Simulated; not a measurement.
# MgI2 (1T monolayer): band gap by G0W0 on PBEsol, part 2 of 2

Wanted: the fundamental gap of MgI2 (1T monolayer) with a many-body correction, and what it costs.

PBEsol, then G0W0 on it, plane waves, PAW. Known limits of the many-body steps: not at the basis limit; coarse mesh for a sheet; no spin-orbit coupling.

So far. Step 3 (The PBEsol band structure): The gap is indirect, with the least direct gap 0.54 eV higher.

### 4. One-shot GW

Now the one-shot GW correction: screening in the RPA, then the self-energy of the levels asked for.

This step: G0W0 on PBEsol, plane waves, PAW.

input.yaml reads:

```yaml
crystal:
  lattice:
    - [4.0722385127, 0.0, 0.0]
    - [-2.0361192563, 3.5266620022, 0.0]
    - [0.0, 0.0, 29.9]
  atoms:
    - { symbol: Mg, position: [0.0, 0.0, 0.5] }
    - { symbol: I, position: [0.3333333333, 0.6666666667, 0.5561655048] }
    - { symbol: I, position: [0.6666666667, 0.3333333333, 0.4438344952] }
  periodic: [true, true, false]
kpoints:
  mp_grid: { grid: [3, 3, 1] }
hamiltonian:
  xc: pbesol
scf:
  occupations: { method: fixed }
  convergence: { dr2_threshold: 1.0e-10 }
gw:
  n_empty_bands: 510
  ecut_chi: 65.0
  qp_bands: [v2, c2]
  qp_kpoints: band_edges
  screening: { model: contour_deformation }
```

Started as:

```sh
$ dft run input.yaml --threads 8 --pin off --max-ram 17510MiB --backend cpu --events-out ev --progress --plain --runs-dir out
```

Numbers of over 12 decimals in the logs are rounded to 6 here.

Log:

```text
[...]
Crystal: 3 atoms, lattice volume = 429.406 Å³
Basis set: ecut = 420 eV, 8355 PW (Γ)
Bands: 27, of which v1, the nominal top of the filled ones, is band 22 counted from 1 (21 counted from 0)
Symmetry: 12 space group operations
[...]
k-points: 3 of 9
[...]
SCF iter   1: F=—  HF=-16779.628336 eV  |F-HF|=—  |Δ(HF+E_count)|=         —  Δρ=9.72e-4  dr2=3.99e-3  ethr=1.77e-3  ⟨swp⟩=9.0  Hψ=407  notcnv=0  defer=8
[...]
SCF iter   8: F=-16779.624926 eV  HF=-16779.624926 eV  |F-HF|=3.64e-11  |Δ(HF+E_count)|=   5.49e-9  Δρ=7.32e-8  dr2=2.75e-11  ethr=1.00e-12  ⟨swp⟩=27.7  Hψ=662  notcnv=0
SCF 1 converged in 8 iterations: F = -16779.624926 eV  dr2 = 2.75e-11
[...]
G₀W₀ screening: q 1/3
[... further progress lines ...]
[...]
SCF converged after 8 iterations
Free energy (F): -16779.624926 eV
[...]
Internal energy: -16779.624926 eV  (E = F + TS)
E sigma→0 (E₀):  -16779.624926 eV
Fermi energy:    -6.235290 eV
[...]
--- Band table (eV) ---
  k-point 0: bands = [... 18 lower, -6.5207, -6.5207, -6.2353, -6.2353, -2.1272, -1.3892 (-1.3892°), -0.3195 (-0.3295°), -0.2601, ... 1 higher]
  k-point 1: bands = [... 18 lower, -7.9763, -7.2980, -6.9814, -6.6318, -2.1970, -0.9062, -0.4174 (-0.4174°), 0.5296, ... 1 higher]
  k-point 2: bands = [... 18 lower, -8.9179, -8.4206, -7.1797, -7.1797, -1.8677, 0.0205, 0.0205, 1.7434, ... 1 higher]
  ° read free of the cell's end (the report's vacuum.weakly_bound_levels)
--- G₀W₀: contour deformation, 6 samples at zero and on the imaginary axis and 1 off it, 9 q-points, 510 empty bands' worth ---
  eigenvalues of the whole cell's RPA ε∞ on this k-mesh (on a slab, of 1 + 4πα/V) = 1.1663, 2.0388, 2.0388; static W/v taken at q = 0 is 0.622618
  gw.qp_kpoints: band_edges: 3 of 3 stored k-points solved, in 1 pass; an edge of the gap read off the rows below is read off those points alone
    ik  band        ε_KS         Σx   Σc(E_QP)       V_xc       Z   E_QP_lin       E_QP  E_QP is
     0    21     -6.2353   -18.0252     1.7359   -15.2353  0.7883    -7.3075    -7.2893  root
     0    22     -6.2353   -18.0252     1.7359   -15.2353  0.7883    -7.3075    -7.2893  root
     0    23     -2.1272    -6.3047    -3.2064   -10.4371  0.8225    -1.1889    -1.2012  root
     0    24     -1.3892    -5.5693    -3.5755   -10.1038  0.8097    -0.4160    -0.4303  root
     1    21     -6.9814   -17.0418     1.7692   -14.1633  0.7865    -8.1122    -8.0907  root
     1    22     -6.6318   -17.6428     1.7906   -14.7689  0.7856    -7.7352    -7.7150  root
     1    23     -2.1970    -6.3033    -3.4060   -10.6495  0.8068    -1.2437    -1.2568  root
     1    24     -0.9062    -4.5333    -3.2148    -8.5398  0.8204    -0.1052    -0.1144  root
     2    21     -7.1797   -16.9920     1.8246   -14.0392  0.7836    -8.3307    -8.3078  root
     2    22     -7.1797   -16.9920     1.8246   -14.0392  0.7836    -8.3307    -8.3078  root
     2    23     -1.8677    -6.8115    -3.3093   -11.0666  0.8064    -0.9085    -0.9218  root
     2    24      0.0205    -5.3658    -3.3166    -9.5617  0.8118     0.9124     0.8998  root
```

It took 31 s on 8 threads of Arm Neoverse V1, shared host; peak memory 2.7 GiB; 3.6 min of CPU time.

This step gave:

```
bands summed                                 : 532
plane waves in the screening matrix          : 525
q-points in the mesh                         : 9
G0W0 gap on the mesh                         : 6.033 eV
k of the valence top                         : 0, 0, 0
k of the conduction bottom                   : 0, 0.3333, 0
starting gap on the mesh                     : 4.038 eV
Z at the valence top                         : 0.7883
Z at the conduction bottom                   : 0.8068
least direct G0W0 gap on the computed points : 6.088 eV
```

The gap on the mesh goes from 4.04 eV to 6.03 eV, a correction of +1.99 eV. Between the two edge states, bare exchange in place of the xc potential would open the gap by 7.14 eV, and correlation takes back 5.14 eV. The start differs from the 3.59 eV found before because this mesh misses an edge.

Limits: finite bands, cutoff and mesh; coarse mesh for a sheet; no spin-orbit coupling. v1 is the top filled band, c1 the lowest empty one. Levels before and after the correction, in eV, zero at the valence-band top of each column:

```
           conduction bottom  valence top
Kohn-Sham               4.04         0.00
     G0W0               6.03         0.00
```

```
                    level  occupation  energy (eV)
Kohn-Sham         Γ v2-v1           2        0.000
Kohn-Sham            Γ c1           0        4.108
Kohn-Sham            Γ c2           0        4.846
Kohn-Sham  (0 0.333 0) v2           2       -0.746
Kohn-Sham  (0 0.333 0) v1           2       -0.396
Kohn-Sham  (0 0.333 0) c1           0        4.038
Kohn-Sham  (0 0.333 0) c2           0        5.329
     G0W0         Γ v2-v1           2        0.000
     G0W0            Γ c1           0        6.088
     G0W0            Γ c2           0        6.859
     G0W0  (0 0.333 0) v2           2       -0.801
     G0W0  (0 0.333 0) v1           2       -0.426
     G0W0  (0 0.333 0) c1           0        6.033
     G0W0  (0 0.333 0) c2           0        7.175
```

How the two edges are built up, in eV (the quasiparticle level is the starting level plus Σx plus Σc less Vxc):

```
 run               edge  start      Σx     Σc     Vxc     Z     QP
G0W0        valence top  -6.24  -18.03   1.74  -15.24  0.79  -7.29
G0W0  conduction bottom  -2.20   -6.30  -3.41  -10.65  0.81  -1.26
```

### 5. What spin-orbit coupling does to the gap

The many-body steps leave out spin-orbit coupling, so its effect is taken from a two-component run, with twice the bands.

This step: DFT, PBEsol with spin-orbit coupling, plane waves, PAW.

input.yaml, the sections that differ from step 4:

```yaml
kpoints:
  mp_grid: { grid: [6, 6, 1] }
  band_path:
    path: [[0.0, 0.0, 0.0], [0.5, 0.0, 0.0], [0.3333333333, 0.3333333333, 0.0]]
    npoints: 1
scf:
  occupations: { method: fixed }
  n_extra_bands: 10
magnetization:
  noncollinear: true
  spin_orbit: true
output:
  eigenvalues: true
  forces: true
  stress: true
# crystal, hamiltonian: as in step 4
# gw: removed
```

Log:

```text
[...]
non-collinear run that drives no moment, with spin-orbit: no starting moment large enough to seed its density (crystal.atoms[].spin), no starting occupations that ask for one, no magnetisation constraint and no magnetic field, so the semilocal B_xc is pinned to zero
Crystal: 3 atoms, lattice volume = 429.406 Å³
Basis set: ecut = 420 eV, 8355 PW (Γ), exchange–correlation on 60×60×400 points (8 copies of the dense FFT grid, shifted against one another)
Bands: 54, of which v1, the nominal top of the filled ones, is band 44 counted from 1 (43 counted from 0)
Symmetry: 12 space group operations + 12 with time reversal
[...]
k-points: 7 of 36
Projection manifold: j_resolved (fully-relativistic pseudo-atomic orbitals)
[...]
SCF iter   1: F=—  HF=-16785.913034 eV  |F-HF|=—  |Δ(HF+E_count)|=         —  Δρ=7.99e-3  dr2=4.75e-1  dr2_m=0.00e0 (ungated)  ethr=1.09e-3  |M|=0.00e0 ∫|m|=0.00e0 μB  |m|>n=0.0e0 m-floor=0.0e0 τ_xc=0.0e0  β_m=0.30  ⟨swp⟩=3.4  Hψ=1357  notcnv=0  defer=48
[...]
spin=Noncollinear: Resta preconditioning applied to the charge; magnetization (m_x, m_y, m_z) channels mix plain (no charge-response kernel on spin).
SCF iter   2: F=—  HF=-16785.808558 eV  |F-HF|=—  |Δ(HF+E_count)|=   1.04e-1  Δρ=5.27e-3  dr2=1.77e-1  dr2_m=0.00e0 (ungated)  ethr=1.08e-3  |M|=0.00e0 ∫|m|=0.00e0 μB  |m|>n=0.0e0 m-floor=0.0e0 τ_xc=0.0e0  β_m=0.53  ⟨swp⟩=3.7  Hψ=210  notcnv=0  defer=42
[...]
SCF iter   8: F=-16785.766369 eV  HF=-16785.766369 eV  |F-HF|=4.26e-9  |Δ(HF+E_count)|=   4.84e-8  Δρ=9.75e-7  dr2=2.72e-9  dr2_m=0.00e0 (ungated)  ethr=2.27e-10  |M|=0.00e0 ∫|m|=0.00e0 μB  |m|>n=0.0e0 m-floor=0.0e0 τ_xc=0.0e0  ⟨swp⟩=36.1  Hψ=1960  notcnv=0
SCF 1 converged in 8 iterations: F = -16785.766369 eV  dr2 = 2.72e-9
[...]
SCF converged after 8 iterations
Magnetization: |M| = 0.0000 μB,  M = (+0.0000, +0.0000, +0.0000) μB
Absolute magnetization: 0.0000 μB (∫|m|)
  site 0: m = (+0.0000, +0.0000, +0.0000) μB, |m| = 0.0000 μB  (R = 1.19 Å)
  site 1: m = (+0.0000, +0.0000, +0.0000) μB, |m| = 0.0000 μB  (R = 1.19 Å)
  site 2: m = (+0.0000, +0.0000, +0.0000) μB, |m| = 0.0000 μB  (R = 1.19 Å)
Free energy (F): -16785.766369 eV
[...]
Internal energy: -16785.766369 eV  (E = F + TS)
E sigma→0 (E₀):  -16785.766369 eV
Fermi energy:    -5.899246 eV
[...]
--- Forces (eV/Å), atoms counted from 1 ---
  atom   1  Mg    -0.00000000     0.00000000     0.00000000
  atom   2  I      0.00000000     0.00000000     0.05901998
  atom   3  I     -0.00000000     0.00000000    -0.05901998
  max |Σ_I F_I| component: 1.16e-18 eV/Å
--- 2D stress c σ (N/m, compression-positive) ---
        0.710890      -0.000000       0.000000
       -0.000000       0.710890       0.000000
        0.000000       0.000000       0.000000
  P = ½ c Tr σ = 0.7109 N/m
--- Band table (eV; the first three rows and the last of 7) ---
  k-point 0: bands = [... 40 lower, -6.1986, -6.1986, -5.8992, -5.8992, -2.1355, -2.1355, -1.4021 (-1.4021°), -1.4021 (-1.4021°), ... 6 higher]
  k-point 1: bands = [... 40 lower, -6.6560, -6.6560, -6.2253, -6.2253, -1.4546 (-1.4546°), -1.4546 (-1.4546°), -0.8352 (-0.8352°), -0.8352 (-0.8352°), ... 6 higher]
  k-point 2: bands = [... 40 lower, -7.0821, -7.0821, -6.4781, -6.4781, -2.2015, -2.2015, -0.9193, -0.9193, ... 6 higher]
  k-point 6: bands = [... 40 lower, -7.2337, -7.2337, -7.0880, -7.0880, -1.8806, -1.8806, -0.0205, -0.0205, ... 6 higher]
  ° read free of the cell's end (the report's vacuum.weakly_bound_levels)
```

Run time: 9.3 s. Hardware: 8 threads; peak memory 2 GiB; 68 s of CPU time.

Numbers from this step:

```yaml
gap: 3.222 eV
valence_top_at: Γ
conduction_bottom_at: M
least_direct_gap: 3.764 eV
cell_height: 29.9 Å
thickness_between_outer_atoms: 3.359 Å
ionisation_potential_top_face: 5.899 eV
electron_affinity_top_face: 2.677 eV
```

The gap stands −0.36 eV against PBEsol.

With spin-orbit coupling the PBEsol gap goes from 3.586 eV to 3.222 eV, a change of −0.364 eV, read at the same corners and edge points and on the mesh. Added to the G0W0 gap, 6.033 eV, it gives 5.669 eV.

### 6. Outcome

```yaml
pbesol_gap: 3.59 eV, indirect
g0w0_gap_on_the_mesh: 6.03 eV, from k = Γ to k = (0.000, 0.333, 0.000)
with_the_spin_orbit_change: 5.67 eV
gw_settings: 3×3×1 mesh, 510 empty bands, screening to 65 eV
known_limits: not at the basis limit; coarse mesh for a sheet
```

What this shows: The starting gap on the GW mesh lies 0.45 eV above that of the first step, which used other files or more points, so the gap over the zone is lower by roughly that much. G0W0 changes the gap by +1.99 eV, from 4.04 eV to 6.03 eV on the mesh: the valence edge shifts by −1.05 eV and the conduction edge by +0.94 eV on the run's own scale; in a sheet such absolute shifts are far from their band limit. Z is 0.79 and 0.81 at the edges, as usual for well-defined quasiparticles. The GW step took 31 s, about 12 times the 2.6 s of the PBEsol step. Bands and cutoff are finite, so the gap is not at the basis limit. The miss can reach some tenths of an eV and take either sign; the mesh is an error of its own. The mesh in the plane is coarse for a sheet; gap and any exciton binding can still move on denser ones.

[Paths, hosts, dates, memory and timing lines, banners, echoed tables and standing remarks are left out of the program output.]

[Logs are printed without paths, hosts, clocks, repeated set-up lines and the standing remarks that a program may print on its own settings, such as how far it seeks lower states.]

[Runs of the session that timed out or met a known fault of the program may be left out.]

[Cells called generated may have been cut or substituted from an entry of the Crystallography Open Database or the Materials Project.]

[Hosts, paths, dates, database ids (printed as entryN), source tags and the programs' standing remarks are cut or masked in the printed files.]
